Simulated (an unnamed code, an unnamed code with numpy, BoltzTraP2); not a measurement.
# Strain and the band edges of CsNaI2 (invented, started as alpha-NaFeO2), part 2 of 2

What does a small strain do to the gap and valleys of CsNaI2 (invented, started as alpha-NaFeO2)? The cell was relaxed beforehand at this level; its volume lies 3.8 % over that of the starting entry.

unnamed code; DFT PBE, scalar-relativistic, plane waves, PAW.

So far. Step 5 (Strained cell: uniform, -0.5 %): The pressure is 0.17 GPa.

## (8) Strained cell: along z, +0.5 %

A stretch along z gives the potentials and stresses for that axis.

The cell differs from the one that the last finished run ended in (a 8.976 → 9.020 Å, b 8.976 → 9.020 Å, c 8.980 → 9.020 Å).

input.yaml reads:

```yaml
crystal:
  lattice:
    - [2.506161879, 1.4469332355, 8.5431932276]
    - [-2.506161879, 1.4469332355, 8.5431932276]
    - [0.0, -2.893866471, 8.5431932276]
  atoms:
    - { symbol: Na, position: [1.0, 0.0, 0.0] }
    - { symbol: Cs, position: [0.5, 0.5, 0.5] }
    - { symbol: I, position: [0.2654169612, 0.2654169612, 0.2654169612] }
    - { symbol: I, position: [0.7345830388, 0.7345830388, 0.7345830388] }
kpoints:
  mp_grid: { grid: [6, 6, 6] }
hamiltonian:
  xc: pbe
scf:
  occupations: { method: gaussian, width: 0.01 }
  n_extra_bands: 7
output:
  forces: true
  stress: true
  eigenvalues: true
  eigenstates: { kpoints: [[0.0, 0.0, 0.0], [0.0, 0.0, 0.0]] }
  write_potential: true
  volumetric_format: npy
relax:
  adjacent_minimum: "off"
  f_tol: 0.002
  max_steps: 30
```

The run is started by

```
> dft run input.yaml --threads 2 --pin off --max-ram 5120MiB --backend cpu --events-out ev --progress --plain --runs-dir out
```

Numbers of over 12 decimals in the logs are rounded to 6 here.

Log:

```text
[...]
Crystal: 4 atoms, lattice volume = 185.878 Å³
Basis set: ecut = 420 eV, 3683 PW (Γ), FFT grids on a1−a2, a2, −a2+a3, exchange–correlation on 72×128×72 points (8 copies of the dense FFT grid, shifted against one another)
Bands: 33, of which v1, the nominal top of the filled ones, is band 26 counted from 1 (25 counted from 0)
Symmetry: 12 space group operations
[...]
--- Relaxed structure (2 steps of the walk, 2 accepted, 0 SCFs on fresh bases) ---
  F+E_penalty+E_count = -22188.55739104 eV   max|allowed force component| = 1.766e-3 eV/Å
  atoms:
    - { symbol: Na, position: [1.0, 0.0, -5.551115123125783e-17] }
    - { symbol: Cs, position: [0.5, 0.5, 0.5] }
    - { symbol: I, position: [0.265363, 0.265363, 0.265363] }
    - { symbol: I, position: [0.734637, 0.734637, 0.734637] }
[key lines of the parts left out:]
SCF converged after 4 iterations
Free energy (F): -22188.557391 eV
Fermi energy:    4.151068 eV
P = ⅓ Tr σ = -0.0599 GPa (-0.599 kbar)
```

Wall time 7.7 s (2 threads of Intel Xeon Platinum 8488C (Sapphire Rapids), shared host); peak memory 0.6 GiB.

From the run's Fermi level; bands 1 to 26 are filled. Levels at the listed points:

| k1 | k2 | k3 | band 24 (eV) | band 25 (eV) | band 26 (eV) | band 27 (eV) | band 28 (eV) | band 29 (eV) |
| --- | --- | --- | --- | --- | --- | --- | --- | --- |
| 0 | 0 | 0 | -1.818 | -1.818 | -1.762 | 1.762 | 3.486 | 3.539 |
| 0 | 0 | 0 | -1.818 | -1.818 | -1.762 | 1.762 | 3.486 | 3.539 |

## (9) Strained cell: along z, -0.5 %

The opposite sign, so that central differences cancel the even orders.

The cell differs from the one that the last finished run ended in (a 9.020 → 8.940 Å, b 9.020 → 8.940 Å, c 9.020 → 8.940 Å, α 32.3 → 32.6°, β 32.3 → 32.6°, γ 32.3 → 32.6°).

input.yaml, as its differences from that of step 8:

```diff
@@ -2,5 +2,5 @@
   lattice:
-    - [2.506161879, 1.4469332355, 8.5431932276]
-    - [-2.506161879, 1.4469332355, 8.5431932276]
-    - [0.0, -2.893866471, 8.5431932276]
+    - [2.506161879, 1.4469332355, 8.4581863298]
+    - [-2.506161879, 1.4469332355, 8.4581863298]
+    - [0.0, -2.893866471, 8.4581863299]
   atoms:
```

Log:

```text
[...]
Crystal: 4 atoms, lattice volume = 184.029 Å³
Basis set: ecut = 420 eV, 3611 PW (Γ), FFT grids on a1−a2, a2, −a2+a3, exchange–correlation on 72×120×72 points (8 copies of the dense FFT grid, shifted against one another)
Bands: 33, of which v1, the nominal top of the filled ones, is band 26 counted from 1 (25 counted from 0)
Symmetry: 12 space group operations
[...]
--- Relaxed structure (2 steps of the walk, 2 accepted, 0 SCFs on fresh bases) ---
  F+E_penalty+E_count = -22188.55735624 eV   max|allowed force component| = 1.491e-3 eV/Å
  atoms:
    - { symbol: Na, position: [1.0, 5.551115123125783e-17, 0.0] }
    - { symbol: Cs, position: [0.5, 0.5, 0.5] }
    - { symbol: I, position: [0.265464, 0.265464, 0.265464] }
    - { symbol: I, position: [0.734536, 0.734536, 0.734536] }
[key lines of the parts left out:]
SCF converged after 4 iterations
Free energy (F): -22188.557356 eV
Fermi energy:    4.248173 eV
P = ⅓ Tr σ = 0.0639 GPa (0.639 kbar)
```

It took 7.6 s on 2 threads; peak memory 0.6 GiB.

From the run's Fermi level; bands 1 to 26 are filled. Levels at the listed points:

| k1 | k2 | k3 | band 24 (eV) | band 25 (eV) | band 26 (eV) | band 27 (eV) | band 28 (eV) | band 29 (eV) |
| --- | --- | --- | --- | --- | --- | --- | --- | --- |
| 0 | 0 | 0 | -1.848 | -1.848 | -1.767 | 1.767 | 3.506 | 3.518 |
| 0 | 0 | 0 | -1.848 | -1.848 | -1.767 | 1.767 | 3.506 | 3.518 |

## (10) Deformation potentials

Levels of different cells share no zero. Differences between bands need none; single edges are taken against a deep semicore band.

This step: DFT PBE, scalar-relativistic, plane waves, PAW (unnamed code with numpy post-processing).

This step gave:

| Item | Value |
| --- | --- |
| modulus for uniform scaling (Voigt) | 11 GPa |
| conduction volume potential | 0.288 eV, from the deepest semicore band |
| valence volume potential | 1.928 eV, from the deepest semicore band |
| longitudinal constants | 15, 15, 20 GPa, along x, y and z of the run's Cartesian frame, ions relaxed |
| bulk modulus | 10.8 GPa |
| volume deformation potential of the gap | -1.64 eV, dE_gap/dlnV |

Central differences at +-0.005; hydro per unit volume strain; mean over a degenerate set; potential at the nuclei: smooth potential under a Gaussian of 0.2 Å, mean over atoms; neither reference gives absolute potentials; axial rows are left out, since a level close to the edge can cross it under strain. Deformation, by row:

| strain | band | point | kx (Å⁻¹) | ky (Å⁻¹) | kz (Å⁻¹) | dE/d(strain), from the electrostatic potential at the nuclei (eV) | the same from the deepest semicore band (eV) | lowest branch less the mean (eV) | highest branch less the mean (eV) |
| --- | --- | --- | --- | --- | --- | --- | --- | --- | --- |
| hydro | conduction | Γ | 0 | 0 | 0 | - | 0.288 | - | - |
| hydro | valence | Γ | 0 | 0 | 0 | - | 1.928 | - | - |

One per cent more volume, by uniform scaling, moves the gap of 3.53 eV by -16 meV.

## (11) Outcome

| Item | Value |
| --- | --- |
| modulus for uniform scaling (Voigt) | 11 GPa |
| conduction volume potential | 0.288 eV, from the deepest semicore band |
| valence volume potential | 1.928 eV, from the deepest semicore band |
| longitudinal constants | 15, 15, 20 GPa, along x, y and z of the run's Cartesian frame, ions relaxed |
| bulk modulus | 10.8 GPa |
| volume deformation potential of the gap | -1.64 eV, dE_gap/dlnV |

In words: The gap changes by -1.64 eV per unit of uniform volume strain; no pressure coefficient is given, since the simple scheme used here fails for monoclinic and triclinic cells, for very soft cells and where levels near the edge can cross. Uniform shrinking of the cell opens the gap. Differences between bands need no reference. Shifts of a single edge depend on the reference, and the one used here is not absolute. Spin–orbit coupling is left out, which can shift and split bands of the heavier elements. The structure was built on a prototype and is not known to exist; its stability against other structures was not tested.

[Launcher and loader lines and one remark on files are left out of these logs.]

[Logs are printed without paths, hosts, clocks, repeated set-up lines and the standing remarks that a program may print on its own settings, such as how far it seeks lower states.]

[Hosts, paths, dates, database ids (printed as entryN), source tags and the programs' standing remarks are cut or masked in the printed files.]
